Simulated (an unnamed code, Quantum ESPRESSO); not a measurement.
# V(100), 5 layers: capacitance across a vacuum gap, part 3 of 6

Wanted: the capacitance of V(100), 5 layers by the effective screening medium.

Quantum ESPRESSO 7.5; plane-wave DFT, PBE, GBRV ultrasoft pseudopotentials; geometry by the unnamed code with PAW datasets.

So far. Step 3 (Ground state: charge -0.0274 e): Inside the slab this potential holds the local part of the pseudopotentials, which can be repulsive at the nuclei; only its value in the vacuum has a meaning of its own. Step 3 (Ground state: charge -0.0274 e): Gauss's law asks for a slope of 180.95 q/A = -0.544 eV/Å in the gap; the run gives -0.533.

**4. Self-consistent run: charge -0.0137 e**

The charge is stepped; where the run before has converged, its density is the start.

q1.in reads:

```
&control
  prefix = 'q1'
  outdir = './out'
  pseudo_dir = './pseudo'
  calculation = 'scf'
  tprnfor = .true.
/
&system
  ibrav = 0
  nat = 5
  ntyp = 1
  ecutwfc = 40
  ecutrho = 200
  occupations = 'smearing'
  smearing = 'mv'
  degauss = 0.02
  assume_isolated = 'esm'
  esm_bc = 'bc3'
  tot_charge = -0.0137
/
&electrons
  conv_thr = 1e-08
  mixing_beta = 0.4
  electron_maxstep = 120
  mixing_mode = 'local-TF'
  startingpot = 'file'
/
ATOMIC_SPECIES
  V   50.9415  v_pbe_v1.4.uspp.F.UPF
CELL_PARAMETERS angstrom
  3.02000000000000 0.00000000000000 0.00000000000000
  0.00000000000000 3.02000000000000 0.00000000000000
  0.00000000000000 0.00000000000000 21.04000000000000
ATOMIC_POSITIONS crystal
  V   0.000000000000 0.000000000000 -0.019179151804
  V   0.500000000000 0.500000000000 0.052588909096
  V   0.000000000000 0.000000000000 0.124356969896
  V   0.500000000000 0.500000000000 0.196161573376
  V   -0.000000000000 -0.000000000000 0.256821737355
K_POINTS automatic
  8 8 1 0 0 0
```

The run is started by

```
$ cp -r out/q0.save out/q1.save
$ OMP_NUM_THREADS=1 mpirun -n 4 pw.x -nk 4 -in q1.in > q1.out
```

Log:

```text
[banner, memory and clock lines left out]
Program PWSCF v.7.5 starts
[...]
Message from routine setup:
[...]
number of electrons       =        65.01
     number of Kohn-Sham states=           39
     kinetic-energy cutoff     =      40.0000  Ry
     charge density cutoff     =     200.0000  Ry
[...]
number of k points=    15  Marzari-Vanderbilt smearing, width (Ry)=  0.0200
[...]
Dense  grid:    61879 G-vectors     FFT dimensions: (  25,  25, 180)
[...]
The initial density is read from file :
[...]
negative rho (up, down):  5.697E-03 0.000E+00
     Starting wfcs are   50 randomized atomic wfcs
[...]
negative rho (up, down):  5.622E-03 0.000E+00
[...]
estimated scf accuracy    <       2.59406204 Ry
[...]
negative rho (up, down):  5.548E-03 0.000E+00
[...]
estimated scf accuracy    <       1.66897105 Ry
[...]
negative rho (up, down):  5.541E-03 0.000E+00
[...]
estimated scf accuracy    <       0.02668135 Ry
[...]
negative rho (up, down):  5.539E-03 0.000E+00
[...]
estimated scf accuracy    <       0.01097199 Ry
[...]
negative rho (up, down):  5.515E-03 0.000E+00
[...]
estimated scf accuracy    <       0.03949461 Ry
[...]
negative rho (up, down):  5.508E-03 0.000E+00
[...]
estimated scf accuracy    <       0.01335231 Ry
[...]
negative rho (up, down):  5.521E-03 0.000E+00
[...]
estimated scf accuracy    <       0.00588805 Ry
[...]
negative rho (up, down):  5.525E-03 0.000E+00
[...]
estimated scf accuracy    <       0.00473313 Ry
[...]
negative rho (up, down):  5.540E-03 0.000E+00
[...]
estimated scf accuracy    <       0.00379911 Ry
[...]
negative rho (up, down):  5.529E-03 0.000E+00
[...]
estimated scf accuracy    <       0.00134291 Ry
[...]
negative rho (up, down):  5.531E-03 0.000E+00
[...]
estimated scf accuracy    <       0.00105079 Ry
[...]
negative rho (up, down):  5.533E-03 0.000E+00
[...]
estimated scf accuracy    <       0.00041520 Ry
[...]
negative rho (up, down):  5.538E-03 0.000E+00
[...]
estimated scf accuracy    <       0.00032953 Ry
[...]
negative rho (up, down):  5.564E-03 0.000E+00
[...]
estimated scf accuracy    <       0.00025049 Ry
[...]
negative rho (up, down):  5.577E-03 0.000E+00
[...]
estimated scf accuracy    <       0.00054504 Ry
[...]
negative rho (up, down):  5.601E-03 0.000E+00
[...]
estimated scf accuracy    <       0.00049236 Ry
[...]
negative rho (up, down):  5.575E-03 0.000E+00
[...]
estimated scf accuracy    <       0.00031321 Ry
[...]
negative rho (up, down):  5.601E-03 0.000E+00
[...]
estimated scf accuracy    <       0.00001420 Ry
[...]
negative rho (up, down):  5.631E-03 0.000E+00
[...]
estimated scf accuracy    <       0.00035989 Ry
[...]
negative rho (up, down):  5.695E-03 0.000E+00
[...]
estimated scf accuracy    <       0.00010904 Ry
[...]
negative rho (up, down):  5.694E-03 0.000E+00
[...]
estimated scf accuracy    <       0.00001311 Ry
[...]
negative rho (up, down):  5.661E-03 0.000E+00
[...]
estimated scf accuracy    <       0.00001403 Ry
[...]
negative rho (up, down):  5.687E-03 0.000E+00
[...]
estimated scf accuracy    <       0.00000860 Ry
[...]
negative rho (up, down):  5.695E-03 0.000E+00
[...]
estimated scf accuracy    <       0.00000545 Ry
[...]
negative rho (up, down):  5.717E-03 0.000E+00
[...]
estimated scf accuracy    <       0.00000391 Ry
[...]
negative rho (up, down):  5.723E-03 0.000E+00
[...]
estimated scf accuracy    <       0.00000047 Ry
[...]
negative rho (up, down):  5.721E-03 0.000E+00
[...]
estimated scf accuracy    <       0.00000075 Ry
[...]
negative rho (up, down):  5.722E-03 0.000E+00
[...]
estimated scf accuracy    <       0.00000014 Ry
[...]
negative rho (up, down):  5.726E-03 0.000E+00
[...]
estimated scf accuracy    <       0.00000024 Ry
[...]
negative rho (up, down):  5.713E-03 0.000E+00
[...]
estimated scf accuracy    <       0.00000048 Ry
[...]
negative rho (up, down):  5.714E-03 0.000E+00
[...]
estimated scf accuracy    <       0.00000142 Ry
[...]
negative rho (up, down):  5.716E-03 0.000E+00
[...]
estimated scf accuracy    <       0.00000105 Ry
[...]
negative rho (up, down):  5.719E-03 0.000E+00
[...]
estimated scf accuracy    <       0.00000016 Ry
[...]
negative rho (up, down):  5.718E-03 0.000E+00
[...]
estimated scf accuracy    <       0.00000008 Ry
[...]
negative rho (up, down):  5.716E-03 0.000E+00
[...]
estimated scf accuracy    <       0.00000087 Ry
[...]
negative rho (up, down):  5.715E-03 0.000E+00
[...]
estimated scf accuracy    <       0.00000029 Ry
[...]
negative rho (up, down):  5.713E-03 0.000E+00
[...]
estimated scf accuracy    <       0.00000011 Ry
[...]
negative rho (up, down):  5.712E-03 0.000E+00
[...]
estimated scf accuracy    <       0.00000055 Ry
[...]
negative rho (up, down):  5.712E-03 0.000E+00
[...]
estimated scf accuracy    <       0.00000015 Ry
[...]
negative rho (up, down):  5.712E-03 0.000E+00
[...]
estimated scf accuracy    <       0.00000008 Ry
[...]
negative rho (up, down):  5.712E-03 0.000E+00
[...]
estimated scf accuracy    <       0.00000004 Ry
[...]
negative rho (up, down):  5.712E-03 0.000E+00
[...]
estimated scf accuracy    <       0.00000003 Ry
[...]
negative rho (up, down):  5.711E-03 0.000E+00
[...]
estimated scf accuracy    <       0.00000002 Ry
[...]
negative rho (up, down):  5.711E-03 0.000E+00
[...]
estimated scf accuracy    <       0.00000002 Ry
[...]
negative rho (up, down):  5.711E-03 0.000E+00
[...]
the Fermi energy is    -2.8944 ev
!    total energy              =    -725.16685312 Ry
     estimated scf accuracy    <          2.2E-09 Ry
     smearing contrib. (-TS)   =       0.00190135 Ry
     internal energy E=F+TS    =    -725.16875447 Ry
[...]
one-electron contribution =  -41762.24235363 Ry
     hartree contribution      =   20864.76111790 Ry
     xc contribution           =     -97.89601601 Ry
     ewald contribution        =   20270.20849727 Ry
     convergence has been achieved in  45 iterations
     negative rho (up, down):  5.711E-03 0.000E+00
[...]
Total force =     0.065947     Total SCF correction =     0.000094
[...]
```

Hardware: 4 MPI ranks of Arm Neoverse V2, shared host.

Read from the output:

| Quantity | Value |
| --- | --- |
| Fermi energy | -2.894 eV |
| vacuum line at the lower end of the cell, over the Fermi level | 3.844 eV |
| slope of the potential above | -0.2651 eV/Å |
| vacuum line at the upper end of the cell, over the Fermi level | 2.896 eV |

The electrode's potential over the Fermi level goes from 2.151 to 2.896 eV, the far face's from 3.859 to 3.844 eV.

**5. Ground state**

q2.in, as its differences from the input of step 4:

```diff
@@ -1,3 +1,3 @@
 &control
-  prefix = 'q1'
+  prefix = 'q2'
   outdir = './out'
@@ -18,3 +18,3 @@
   esm_bc = 'bc3'
-  tot_charge = -0.0137
+  tot_charge = 0.0
 /
```

The run is started by

```
$ cp -r out/q1.save out/q2.save
$ OMP_NUM_THREADS=1 mpirun -n 4 pw.x -nk 4 -in q2.in > q2.out
```

Log:

```text
[banner, memory and clock lines left out]
Program PWSCF v.7.5 starts
[...]
Message from routine setup:
[...]
number of electrons       =        65.00
     number of Kohn-Sham states=           40
     kinetic-energy cutoff     =      40.0000  Ry
     charge density cutoff     =     200.0000  Ry
[...]
number of k points=    15  Marzari-Vanderbilt smearing, width (Ry)=  0.0200
[...]
Dense  grid:    61879 G-vectors     FFT dimensions: (  25,  25, 180)
[...]
The initial density is read from file :
[...]
negative rho (up, down):  5.710E-03 0.000E+00
     Starting wfcs are   50 randomized atomic wfcs
[...]
negative rho (up, down):  5.667E-03 0.000E+00
[...]
estimated scf accuracy    <       2.57736095 Ry
[...]
negative rho (up, down):  5.549E-03 0.000E+00
[...]
estimated scf accuracy    <       1.76589859 Ry
[...]
negative rho (up, down):  5.539E-03 0.000E+00
[...]
estimated scf accuracy    <       0.03062817 Ry
[...]
negative rho (up, down):  5.540E-03 0.000E+00
[...]
estimated scf accuracy    <       0.00698128 Ry
[...]
negative rho (up, down):  5.539E-03 0.000E+00
[...]
estimated scf accuracy    <       0.06242135 Ry
[...]
negative rho (up, down):  5.555E-03 0.000E+00
[...]
estimated scf accuracy    <       0.04711102 Ry
[...]
negative rho (up, down):  5.547E-03 0.000E+00
[...]
estimated scf accuracy    <       0.00567056 Ry
[...]
negative rho (up, down):  5.527E-03 0.000E+00
[...]
estimated scf accuracy    <       0.01161945 Ry
[...]
negative rho (up, down):  5.523E-03 0.000E+00
[...]
estimated scf accuracy    <       0.00705924 Ry
[...]
negative rho (up, down):  5.531E-03 0.000E+00
[...]
estimated scf accuracy    <       0.00218316 Ry
[...]
negative rho (up, down):  5.523E-03 0.000E+00
[...]
estimated scf accuracy    <       0.00308545 Ry
[...]
negative rho (up, down):  5.524E-03 0.000E+00
[...]
estimated scf accuracy    <       0.00142455 Ry
[...]
negative rho (up, down):  5.723E-03 0.000E+00
[...]
estimated scf accuracy    <       0.00000012 Ry
[...]
negative rho (up, down):  5.722E-03 0.000E+00
[...]
estimated scf accuracy    <       0.00000334 Ry
[...]
negative rho (up, down):  5.725E-03 0.000E+00
[...]
estimated scf accuracy    <       0.00000319 Ry
[...]
negative rho (up, down):  5.724E-03 0.000E+00
[...]
estimated scf accuracy    <       0.00000391 Ry
[...]
negative rho (up, down):  5.720E-03 0.000E+00
[...]
estimated scf accuracy    <       0.00000033 Ry
[...]
negative rho (up, down):  5.723E-03 0.000E+00
[...]
estimated scf accuracy    <       0.00000079 Ry
[...]
negative rho (up, down):  5.719E-03 0.000E+00
[...]
estimated scf accuracy    <       0.00000032 Ry
[...]
negative rho (up, down):  5.719E-03 0.000E+00
[...]
estimated scf accuracy    <       0.00000001 Ry
[...]
negative rho (up, down):  5.719E-03 0.000E+00
[...]
estimated scf accuracy    <       0.00000002 Ry
[...]
negative rho (up, down):  5.723E-03 0.000E+00
[...]
the Fermi energy is    -3.6863 ev
!    total energy              =    -725.16197231 Ry
     estimated scf accuracy    <          9.2E-09 Ry
     smearing contrib. (-TS)   =       0.00191900 Ry
     internal energy E=F+TS    =    -725.16389132 Ry
[...]
one-electron contribution =  -41758.45253636 Ry
     hartree contribution      =   20860.97307764 Ry
     xc contribution           =     -97.89292987 Ry
     ewald contribution        =   20270.20849727 Ry
     convergence has been achieved in  47 iterations
     negative rho (up, down):  5.723E-03 0.000E+00
[...]
Total force =     0.065997     Total SCF correction =     0.000488
[...]
```

Hardware: 4 MPI ranks.

Read from the output:

| Property | Result |
| --- | --- |
| Fermi energy | -3.686 eV |
| vacuum line at the lower end of the cell, over the Fermi level | 3.837 eV |
| slope of the potential above | 0.003916 eV/Å |
| vacuum line at the upper end of the cell, over the Fermi level | 3.687 eV |

The run needed 47 iterations to bring the estimated error under 1e-08 Ry.

The electrode's potential over the Fermi level goes from 2.896 to 3.687 eV, the far face's from 3.844 to 3.837 eV.

**6. Ground state: charge 0.0137 e**

q3.in, as its differences from the input of step 5:

```diff
@@ -1,3 +1,3 @@
 &control
-  prefix = 'q2'
+  prefix = 'q3'
   outdir = './out'
@@ -18,3 +18,3 @@
   esm_bc = 'bc3'
-  tot_charge = 0.0
+  tot_charge = 0.0137
 /
```

The run is started by

```
$ cp -r out/q2.save out/q3.save
$ OMP_NUM_THREADS=1 mpirun -n 4 pw.x -nk 4 -in q3.in > q3.out
```

Log:

```text
[banner, memory and clock lines left out]
Program PWSCF v.7.5 starts
[...]
Message from routine setup:
[...]
number of electrons       =        64.99
     number of Kohn-Sham states=           39
     kinetic-energy cutoff     =      40.0000  Ry
     charge density cutoff     =     200.0000  Ry
[...]
number of k points=    15  Marzari-Vanderbilt smearing, width (Ry)=  0.0200
[...]
Dense  grid:    61879 G-vectors     FFT dimensions: (  25,  25, 180)
[...]
The initial density is read from file :
[...]
negative rho (up, down):  5.722E-03 0.000E+00
     Starting wfcs are   50 randomized atomic wfcs
[...]
negative rho (up, down):  5.618E-03 0.000E+00
[...]
estimated scf accuracy    <       2.55128560 Ry
[...]
negative rho (up, down):  5.560E-03 0.000E+00
[...]
estimated scf accuracy    <       1.63595089 Ry
[...]
negative rho (up, down):  5.550E-03 0.000E+00
[...]
estimated scf accuracy    <       0.02985768 Ry
[...]
negative rho (up, down):  5.536E-03 0.000E+00
[...]
estimated scf accuracy    <       0.00680673 Ry
[...]
negative rho (up, down):  5.526E-03 0.000E+00
[...]
estimated scf accuracy    <       0.06079789 Ry
[...]
negative rho (up, down):  5.535E-03 0.000E+00
[...]
estimated scf accuracy    <       0.02916521 Ry
[...]
negative rho (up, down):  5.533E-03 0.000E+00
[...]
estimated scf accuracy    <       0.00571533 Ry
[...]
negative rho (up, down):  5.517E-03 0.000E+00
[...]
estimated scf accuracy    <       0.00910032 Ry
[...]
negative rho (up, down):  5.523E-03 0.000E+00
[...]
estimated scf accuracy    <       0.00490094 Ry
[...]
negative rho (up, down):  5.536E-03 0.000E+00
[...]
estimated scf accuracy    <       0.00161033 Ry
[...]
negative rho (up, down):  5.534E-03 0.000E+00
[...]
estimated scf accuracy    <       0.00090335 Ry
[...]
negative rho (up, down):  5.533E-03 0.000E+00
[...]
estimated scf accuracy    <       0.00071948 Ry
[...]
negative rho (up, down):  5.532E-03 0.000E+00
[...]
estimated scf accuracy    <       0.00141283 Ry
[...]
negative rho (up, down):  5.533E-03 0.000E+00
[...]
estimated scf accuracy    <       0.00113789 Ry
[...]
negative rho (up, down):  5.532E-03 0.000E+00
[...]
estimated scf accuracy    <       0.00049102 Ry
[...]
negative rho (up, down):  5.543E-03 0.000E+00
[...]
estimated scf accuracy    <       0.00011507 Ry
[...]
negative rho (up, down):  5.548E-03 0.000E+00
[...]
estimated scf accuracy    <       0.00160387 Ry
[...]
negative rho (up, down):  5.575E-03 0.000E+00
[...]
estimated scf accuracy    <       0.00096530 Ry
[...]
negative rho (up, down):  5.576E-03 0.000E+00
[...]
estimated scf accuracy    <       0.00018133 Ry
[...]
negative rho (up, down):  5.581E-03 0.000E+00
[...]
estimated scf accuracy    <       0.00019118 Ry
[...]
negative rho (up, down):  5.708E-03 0.000E+00
[...]
estimated scf accuracy    <       0.00016770 Ry
[...]
negative rho (up, down):  5.682E-03 0.000E+00
[...]
estimated scf accuracy    <       0.00009287 Ry
[...]
negative rho (up, down):  5.733E-03 0.000E+00
[...]
estimated scf accuracy    <       0.00002718 Ry
[...]
negative rho (up, down):  5.721E-03 0.000E+00
[...]
estimated scf accuracy    <       0.00001659 Ry
[...]
negative rho (up, down):  5.722E-03 0.000E+00
[...]
estimated scf accuracy    <       0.00000507 Ry
[...]
negative rho (up, down):  5.711E-03 0.000E+00
[...]
estimated scf accuracy    <       0.00000320 Ry
[...]
negative rho (up, down):  5.731E-03 0.000E+00
[...]
estimated scf accuracy    <       0.00000019 Ry
[...]
negative rho (up, down):  5.736E-03 0.000E+00
[...]
estimated scf accuracy    <       0.00000095 Ry
[...]
negative rho (up, down):  5.731E-03 0.000E+00
[...]
estimated scf accuracy    <       0.00000048 Ry
[...]
negative rho (up, down):  5.732E-03 0.000E+00
[...]
estimated scf accuracy    <       0.00000083 Ry
[...]
negative rho (up, down):  5.733E-03 0.000E+00
[...]
estimated scf accuracy    <       0.00000071 Ry
[...]
negative rho (up, down):  5.732E-03 0.000E+00
[...]
estimated scf accuracy    <       0.00000021 Ry
[...]
negative rho (up, down):  5.734E-03 0.000E+00
[...]
estimated scf accuracy    <       0.00000008 Ry
[...]
negative rho (up, down):  5.733E-03 0.000E+00
[...]
estimated scf accuracy    <       0.00000008 Ry
[...]
negative rho (up, down):  5.732E-03 0.000E+00
[...]
estimated scf accuracy    <       0.00000002 Ry
[...]
negative rho (up, down):  5.733E-03 0.000E+00
[...]
estimated scf accuracy    <       0.00000002 Ry
[...]
negative rho (up, down):  5.735E-03 0.000E+00
[...]
the Fermi energy is    -4.5177 ev
!    total energy              =    -725.15691369 Ry
     estimated scf accuracy    <          5.4E-09 Ry
     smearing contrib. (-TS)   =       0.00196659 Ry
     internal energy E=F+TS    =    -725.15888028 Ry
[...]
one-electron contribution =  -41754.47696119 Ry
     hartree contribution      =   20856.99902889 Ry
     xc contribution           =     -97.88944525 Ry
     ewald contribution        =   20270.20849727 Ry
     convergence has been achieved in  37 iterations
     negative rho (up, down):  5.735E-03 0.000E+00
[...]
Total force =     0.066014     Total SCF correction =     0.000167
[...]
```

Numbers from this step:

| Quantity | Value |
| --- | --- |
| Fermi energy | -4.518 eV |
| vacuum line at the lower end of the cell, over the Fermi level | 3.835 eV |
| slope of the potential above | 0.2739 eV/Å |
| vacuum line at the upper end of the cell, over the Fermi level | 4.518 eV |

The electrode's potential over the Fermi level goes from 3.687 to 4.518 eV, the far face's from 3.837 to 3.835 eV.

(Part 3 of 6 ends here.)

[Logs are printed without paths, hosts, clocks, repeated set-up lines and the standing remarks that a program may print on its own settings, such as how far it seeks lower states.]

[Hosts, paths, dates, database ids (printed as entryN), source tags and the programs' standing remarks are cut or masked in the printed files.]

[Maps of the electrostatic potential energy from the unnamed code leave out the sawtooth potential of an applied field or a dipole correction, so their vacuum need not be flat; planar profiles and work functions include it.]
